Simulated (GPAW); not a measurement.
Consider zinc-blende (ZnS)1-x(CdS)x, x = 0.75.

```cif
data_structure
_symmetry_space_group_name_H-M 'P 1'
_symmetry_Int_Tables_number 1
_cell_length_a 8.0858
_cell_length_b 8.0858
_cell_length_c 8.0858
_cell_angle_alpha 60.000
_cell_angle_beta 60.000
_cell_angle_gamma 60.000
_cell_volume 373.81
loop_
_atom_site_label
_atom_site_type_symbol
_atom_site_fract_x
_atom_site_fract_y
_atom_site_fract_z
_atom_site_occupancy
Cd1 Cd 0.99611 0.00002 0.00249 1
S2 S 0.14352 0.11803 0.11853 1
Cd3 Cd 0.99636 0.00292 0.49813 1
S4 S 0.12610 0.12403 0.62439 1
Cd5 Cd 0.99580 0.49925 0.00488 1
S6 S 0.14358 0.61849 0.11931 1
Cd7 Cd 0.99892 0.50116 0.49909 1
S8 S 0.12416 0.62546 0.62661 1
Zn9 Zn 0.49948 0.99888 0.00049 1
S10 S 0.61199 0.13770 0.11126 1
Cd11 Cd 0.50461 0.99808 0.49500 1
S12 S 0.61688 0.11775 0.64450 1
Zn13 Zn 0.49932 0.50005 0.00045 1
S14 S 0.61160 0.63690 0.11342 1
Cd15 Cd 0.50230 0.49908 0.49777 1
S16 S 0.61888 0.61709 0.64456 1
```

Absorber: atom 2, with 1 Zn at 2.35 Å, 1 Cd at 2.51 Å and 2 Cd at 2.52 Å (distorted tetrahedral). Method: GPAW, PBE, excited-electron core hole (neutral cell), 16-atom cell with 8.1 Å between holes, 4×4×4 k points, dipole transitions, Gaussian full width 0.9 eV up to 4 eV, rising linearly to 3.5 eV at 25 eV.

Q: Where do the maxima of the S K edge fall?

Main maxima up to 24 eV above the zero (height): 3.1 eV (1.95), 6.3 eV (1.81) and 14.4 eV (1.29). A K edge sees empty p states on the absorber. The total-energy difference is 2483.77 eV. One term is added: -16.94 eV, since the hole is spin-paired here and a spin-polarised one costs that much less in the free atom (computed apart). The photon energy is then 2466.83 eV. The functional leaves an error of a few eV in such absolute values.

The S K spectrum (energy from the bottom of the conduction band, which holds the excited electron; intensity scaled to a mean of 1 over the first 20 eV):

| E (eV) | isotropic | ε ∥ x | ε ∥ y |
| --- | --- | --- | --- |
| -2.00 | 0.00 | 0.00 | 0.00 |
| -1.25 | 0.00 | 0.00 | 0.00 |
| -0.50 | 0.00 | 0.00 | 0.00 |
| 0.25 | 0.03 | 0.03 | 0.03 |
| 1.00 | 0.24 | 0.25 | 0.23 |
| 1.75 | 0.88 | 0.92 | 0.80 |
| 2.50 | 1.71 | 1.71 | 1.74 |
| 3.25 | 1.93 | 1.88 | 2.01 |
| 4.00 | 1.61 | 1.63 | 1.60 |
| 4.75 | 1.28 | 1.26 | 1.31 |
| 5.50 | 1.31 | 1.33 | 1.28 |
| 6.25 | 1.80 | 1.83 | 1.76 |
| 7.00 | 1.38 | 1.38 | 1.37 |
| 7.75 | 1.05 | 1.04 | 1.07 |
| 8.50 | 0.91 | 0.92 | 0.91 |
| 9.25 | 0.78 | 0.78 | 0.77 |
| 10.00 | 0.54 | 0.54 | 0.53 |
| 10.75 | 0.45 | 0.45 | 0.44 |
| 11.50 | 0.56 | 0.56 | 0.55 |
| 12.25 | 0.76 | 0.76 | 0.75 |
| 13.00 | 1.01 | 1.01 | 1.02 |
| 13.75 | 1.23 | 1.22 | 1.24 |
| 14.50 | 1.29 | 1.28 | 1.31 |
| 15.25 | 1.20 | 1.19 | 1.21 |
| 16.00 | 1.03 | 1.03 | 1.04 |
| 16.75 | 0.87 | 0.87 | 0.87 |
| 17.50 | 0.76 | 0.76 | 0.75 |
| 18.25 | 0.70 | 0.70 | 0.69 |
| 19.00 | 0.69 | 0.69 | 0.68 |
| 19.75 | 0.72 | 0.71 | 0.71 |
| 20.50 | 0.76 | 0.76 | 0.76 |
| 21.25 | 0.80 | 0.80 | 0.80 |
| 22.00 | 0.83 | 0.83 | 0.84 |
| 22.75 | 0.88 | 0.87 | 0.89 |
| 23.50 | 0.95 | 0.95 | 0.96 |
| 24.25 | 1.06 | 1.05 | 1.06 |
| 25.00 | 1.15 | 1.15 | 1.15 |
| 25.75 | 1.20 | 1.21 | 1.20 |
| 26.50 | 1.20 | 1.20 | 1.19 |
| 27.25 | 1.15 | 1.15 | 1.14 |
| 28.00 | 1.07 | 1.08 | 1.06 |
| 28.75 | 1.00 | 1.00 | 0.99 |

The mesh is coarse (0.24 Å⁻¹ between points), so small maxima may be mesh ripples.

What the underlying runs cost (GPAW, PBE, ZnCd3S4, 16 atoms, k-mesh 3×3×3, cutoff 400 eV), all on 4 MPI ranks of Arm Neoverse V1, shared host:

| run | spectrum's k-mesh | empty bands | core hole | wall time |
| --- | --- | --- | --- | --- |
| SCF | – | – | – | 88 s |
| core-level spectrum | 4×4×4 | 191 | XCH | 10 min |

[Banner, clock and machine lines of the logs are left out without a mark of their own.]

[Logs are printed without paths, hosts, clocks, repeated set-up lines and the standing remarks that a program may print on its own settings, such as how far it seeks lower states.]

[Hosts, paths, dates, database ids (printed as entryN), source tags and the programs' standing remarks are cut or masked in the printed files.]

[Lists of maxima count a maximum above −3 eV only where it reaches 4 % of the highest in the window and stands out from its surroundings by 2 % of it (1.5 % where it reaches 55 %); shoulders and weaker maxima are passed over, and of the rest the first, up to two pre-edge ones and the few strongest are named.]
